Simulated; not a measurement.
# Simulated STM of 1T-NiI2, 3 layers, AA, part 3 of 3

Wanted: filled- and empty-state images of 1T-NiI2, 3 layers, AA.

Plane-wave DFT, PBE-D4, built-in PAW (the session's first sound run).

So far, decay constant at +2 V (Å⁻¹): step 3 (images and spectra, PBE D4) 1.23; step 4 (another functional: hamiltonian.xc = "r2scan") 1.23; step 5 (another functional: hamiltonian.xc = "rpbe") 1.21.

## Step 7: A changed input

This step: plane-wave DFT, PBE-D4, built-in PAW; Tersoff-Hamann images, but for the change named below.

Another changed input: it repeats the earlier run that gave the images with hamiltonian.xc from pbe to r2scan and scf.eigensolver.kind to davidson; its output block differs too.

Input file input.yaml:

```yaml
crystal:
  lattice:
    - [3.9046765168, 0.0, 0.0]
    - [-1.9523382584, 3.3815490571, 0.0]
    - [0.0, 0.0, 32.5382235525]
  atoms:
    - { symbol: I, position: [0.6666666667, 0.3333333333, 0.2612312251], spin: 0.22 }
    - { symbol: Ni, position: [0.0, 0.0, 0.3076835635], spin: 1.23 }
    - { symbol: I, position: [0.3333333333, 0.6666666667, 0.3539161678], spin: 0.21 }
    - { symbol: I, position: [0.6666666667, 0.3333333333, 0.4538786545], spin: -0.2 }
    - { symbol: Ni, position: [0.0, 0.0, 0.5], spin: -1.2 }
    - { symbol: I, position: [0.3333333333, 0.6666666667, 0.5461213455], spin: -0.2 }
    - { symbol: I, position: [0.6666666667, 0.3333333333, 0.6460838322], spin: 0.21 }
    - { symbol: Ni, position: [0.0, 0.0, 0.6923164365], spin: 1.23 }
    - { symbol: I, position: [0.3333333333, 0.6666666667, 0.7387687749], spin: 0.22 }
magnetization:
  spin_polarized: true
kpoints:
  mp_grid: { grid: [18, 18, 1] }
hamiltonian:
  xc: r2scan
  dispersion: d4
scf:
  occupations: { method: fermi_dirac, width: 0.05 }
  convergence: { dr2_threshold: 1.0e-09 }
  n_extra_bands: 16
  eigensolver: { kind: davidson }
efield:
  axis: 3
  dipole_correction: true
  ramp_position: 0.97
  ramp_width: 0.06
output:
  band_densities: [{ e_range: [-2.0, 0] }, { e_range: [0, 2.0] }]
  write_potential: true
  write_density: true
  volumetric_format: npy
```

On the command line:

```console
dft run input.yaml --threads 4 --pin off --max-ram 12288MiB --backend cpu --events-out ev --progress --plain --runs-dir out
```

The job ended after 7.5 min (4 threads of Arm Neoverse V2, shared host; peak memory 4.1 GiB; 30 min of CPU time).

This step gave:

| Property | Result |
| --- | --- |
| total moment | 2.000 μB |
| dipole along the normal | -1.55e-7 e·Å |
| decay constant at -2 V | 1.419 Å⁻¹ |
| decay constant at +2 V | 1.232 Å⁻¹ |

Tip height over the top atom over a1 and a2. Constant current at the density 1.764e-04 e/Å^3, sample bias -2 V.

Values in Å, 12 rows by 16 columns, each cell a mean:
```
2.75 2.80 2.88 2.95 3.01 3.06 3.09 3.11 3.10 3.08 3.04 2.99 2.92 2.84 2.78 2.74
2.82 2.90 2.98 3.05 3.11 3.15 3.17 3.17 3.15 3.12 3.07 3.00 2.92 2.84 2.78 2.77
2.92 3.00 3.08 3.14 3.18 3.21 3.22 3.21 3.18 3.13 3.07 2.99 2.91 2.84 2.81 2.84
2.99 3.07 3.14 3.19 3.22 3.23 3.23 3.21 3.17 3.11 3.04 2.96 2.88 2.83 2.84 2.90
3.04 3.11 3.17 3.21 3.23 3.23 3.21 3.18 3.13 3.06 2.98 2.90 2.84 2.83 2.88 2.96
3.06 3.12 3.17 3.19 3.20 3.19 3.17 3.12 3.06 2.98 2.90 2.83 2.80 2.83 2.90 2.98
3.05 3.10 3.13 3.15 3.14 3.12 3.08 3.03 2.96 2.88 2.81 2.77 2.78 2.84 2.91 2.99
3.02 3.05 3.07 3.07 3.06 3.03 2.98 2.92 2.85 2.79 2.75 2.74 2.78 2.83 2.90 2.96
2.95 2.97 2.97 2.97 2.94 2.91 2.87 2.83 2.79 2.76 2.75 2.76 2.79 2.83 2.87 2.91
2.86 2.87 2.87 2.86 2.85 2.84 2.83 2.82 2.82 2.82 2.81 2.81 2.82 2.83 2.84 2.85
2.77 2.77 2.78 2.80 2.83 2.86 2.88 2.90 2.92 2.92 2.91 2.89 2.86 2.83 2.80 2.78
2.73 2.74 2.79 2.84 2.90 2.95 2.98 3.01 3.02 3.01 2.98 2.94 2.89 2.84 2.78 2.74
```
Columns: a1 from 0 to 0.967; rows upwards: a2 from 0 to 0.967.

Tip height over the top atom over a1 and a2. Constant current at the density 1.936e-04 e/Å^3, sample bias -2 V, tip polarisation 0.4 along the up spin.

Ten even steps from '_' (2.72 Å) to '@' (3.24 Å), each cell a mean:
```
____....::----==++++******########******++++==--::::..______
__....::--==++++****##################****++==----::..______
..::::--==++****####%%%%%%%%%%%%%%####****++==----::....____
::--====++**####%%%%%%@@@@@@@@%%%%%%##****++==--::::........
--==++++**####%%%%@@@@@@@@@@@@@@%%%%##****++==--::::......::
==++++**##%%%%@@@@@@@@@@@@@@@@@@%%%%##**++++==--::::..::::--
==++**##%%%%@@@@@@@@@@@@@@@@@@%%%%####**++==--::::..::::----
++**####%%%%@@@@@@@@@@@@@@@@@@%%####**++==----::::..::::--==
++**##%%%%@@@@@@@@@@@@@@@@@@%%%%##**++====--::....::::--==++
****##%%%%@@@@@@@@@@@@@@%%%%####**++====--::......::::--==++
****##%%%%%%@@@@@@@@%%%%%%####**++====--::........::::--==++
****####%%%%%%%%%%%%%%####****++==--::::..____....::----==++
++**##################****++====--::....________..::----==++
++********####********++++==----::..____________..::::--==++
++++++++****++++++++====----::....______________..::::--====
======++++++========----::::....______________....::::------
--------------------::::::........________........::::::::--
::::::::::::::::::::::..............................::::::::
....................::::::::::::::::::::::::::::::..........
________........::::::------------------------::::::......__
__________....::::----========++++++========----::::....____
________..::::----====++++++******++++++++====--::::..______
```
Columns: a1 from 0 to 0.967; rows upwards: a2 from 0 to 0.967.

Tip height over the top atom over a1 and a2. Constant current at the density 7.154e-05 e/Å^3, sample bias +2 V.

Ten even steps from '0' (2.86 Å) to '9' (3.16 Å), each cell a mean:
```
000122344556666666655443211000
011233455667777777665443211000
112344567778888877765543211000
223456678888998887765543211111
234567788999999887765443211112
345677889999999887765432211122
456678899999999887654432211223
456788999999998876654322112234
567788999999988766543221112234
567788999999887665432211112334
567788899888776654321111112344
567778888877665433211000112344
566777777766554322100000112344
556666666655443211000000112334
445555555443322110000000112234
344444444332221100000000112233
333333332222111100000011112222
222222222111111111111111111222
111111111111222222222221111111
000001111222233333333222211110
000001122233444444443332211100
000011223344555555544433211000
```
Columns: a1 from 0 to 0.967; rows upwards: a2 from 0 to 0.967.

Tip height over the top atom over a1 and a2. Constant current at the density 4.423e-05 e/Å^3, sample bias +2 V, tip polarisation 0.4 along the up spin.

Ten even steps from '_' (2.85 Å) to '@' (3.17 Å), each cell a mean:
```
______..::::--====++++****************++++==----::....______
__....::----==++++****##############****++====--::....______
....::--====++****####%%%%%%%%%%######**++++==--::....______
::::--==++****##%%%%%%%%@@@@%%%%%%####**++++==--::..........
::--==++****##%%%%@@@@@@@@@@@@%%%%####**++====--::........::
--==++**####%%%%@@@@@@@@@@@@@@%%%%####**++==--::::......::::
==++****##%%%%@@@@@@@@@@@@@@@@%%%%##**++====--::::....::::--
==++**##%%%%@@@@@@@@@@@@@@@@%%%%##****++==--::::....::::--==
++**####%%%%@@@@@@@@@@@@@@%%%%##****++==--::::......::::--==
++**####%%%%@@@@@@@@@@@@%%%%##****++==--::::........::----==
++**####%%%%%%@@@@%%%%%%####****++==--::............::--====
++****####%%%%%%%%%%####****++==----::....______....::--====
++****##############****++++==--::::..__________....::--====
++++****************++++==----::....____________....::----==
====++++++++++++++====----::::....______________....::::--==
--================----::::......________________....::::----
----------------::::::::........____________........::::::::
::::::::::::::::::......................................::::
........................::::::::::::::::::::::..............
__________........::::::::----------------::::::::........__
__________....::::::----================------::::......____
________....::::----====++++++++++++++======----::....______
```
Columns: a1 from 0 to 0.967; rows upwards: a2 from 0 to 0.967.

| quantity | this run | earlier run | difference |
| --- | --- | --- | --- |
| total moment (μB) | 2.000 | 1.994 | 0.0060 |
| decay constant at -2 V (Å⁻¹) | 1.419 | 1.340 | 0.079 |
| corrugation at -2 V, setpoint from 3 Å (Å) | 0.5213 | 0.5258 | -0.0045 |
| corrugation at -2 V, setpoint from 3 Å, polarised tip (Å) | 0.5175 | 0.5134 | 0.0041 |
| decay constant at +2 V (Å⁻¹) | 1.232 | 1.227 | 0.0049 |
| corrugation at +2 V, setpoint from 3 Å (Å) | 0.3100 | 0.3997 | -0.090 |

What moves beyond 0.01 in its unit (for the dipole 0.5 % and 5e-5 e·Å, for corrugations under 0.1 Å a tenth of their size): corrugation at +2 V, setpoint from 3 Å (-0.0897 Å) and decay constant at -2 V (+0.0789 Å⁻¹).

## Step 8: Results

| Item | Value |
| --- | --- |
| filled states, sample bias -1.2 V, setpoint the mean density at 3 Å | corrugation 0.50 Å, highest over I |
| filled states, sample bias -1.2 V, setpoint the mean density at 4.5 Å | corrugation 0.22 Å, highest over I |
| filled states, sample bias -2 V, setpoint the mean density at 3 Å | corrugation 0.53 Å, highest over I |
| filled states, sample bias -2 V, setpoint the mean density at 4.5 Å | corrugation 0.19 Å, highest over I |
| filled states, sample bias -2.8 V, setpoint the mean density at 3 Å | corrugation 0.60 Å, highest over I |
| filled states, sample bias -2.8 V, setpoint the mean density at 4.5 Å | corrugation 0.22 Å, highest over I |
| empty states, sample bias +1.2 V, setpoint the mean density at 3 Å | corrugation 0.40 Å, highest over I |
| empty states, sample bias +1.2 V, setpoint the mean density at 4.5 Å | corrugation 0.19 Å, highest over I |
| empty states, sample bias +2 V, setpoint the mean density at 3 Å | corrugation 0.40 Å, highest over I |
| empty states, sample bias +2 V, setpoint the mean density at 4.5 Å | corrugation 0.19 Å, highest over I |
| empty states, sample bias +2.8 V, setpoint the mean density at 3 Å | corrugation 0.36 Å, highest over I |
| empty states, sample bias +2.8 V, setpoint the mean density at 4.5 Å | corrugation 0.12 Å, highest over I |

What this shows: The bright spots lie over I in the filled states and over I in the empty states, with corrugations from 0.12 to 0.60 Å. Between 3 and 5 Å the density falls as exp(−2κz) with κ from 1.22 to 1.37 Å⁻¹, so the current drops by a factor of 11 to 15 per ångström. A spin-polarised tip changes the corrugation; over all biases run the largest change is from 0.50 to 0.53 Å. Biases count from the Fermi level of the run, which lies in the gap, so windows that don't reach a band edge give no image. The Tersoff-Hamann model takes an s-wave tip and leaves out forces between tip and sample. The magnetic order is the one reached from the typed start; other orders were not compared. Spin-orbit coupling is left out, which matters for the bands of elements this heavy.

[Logs are printed without paths, hosts, clocks, repeated set-up lines and the standing remarks that a program may print on its own settings, such as how far it seeks lower states.]

[Hosts, paths, dates, database ids (printed as entryN), source tags and the programs' standing remarks are cut or masked in the printed files.]
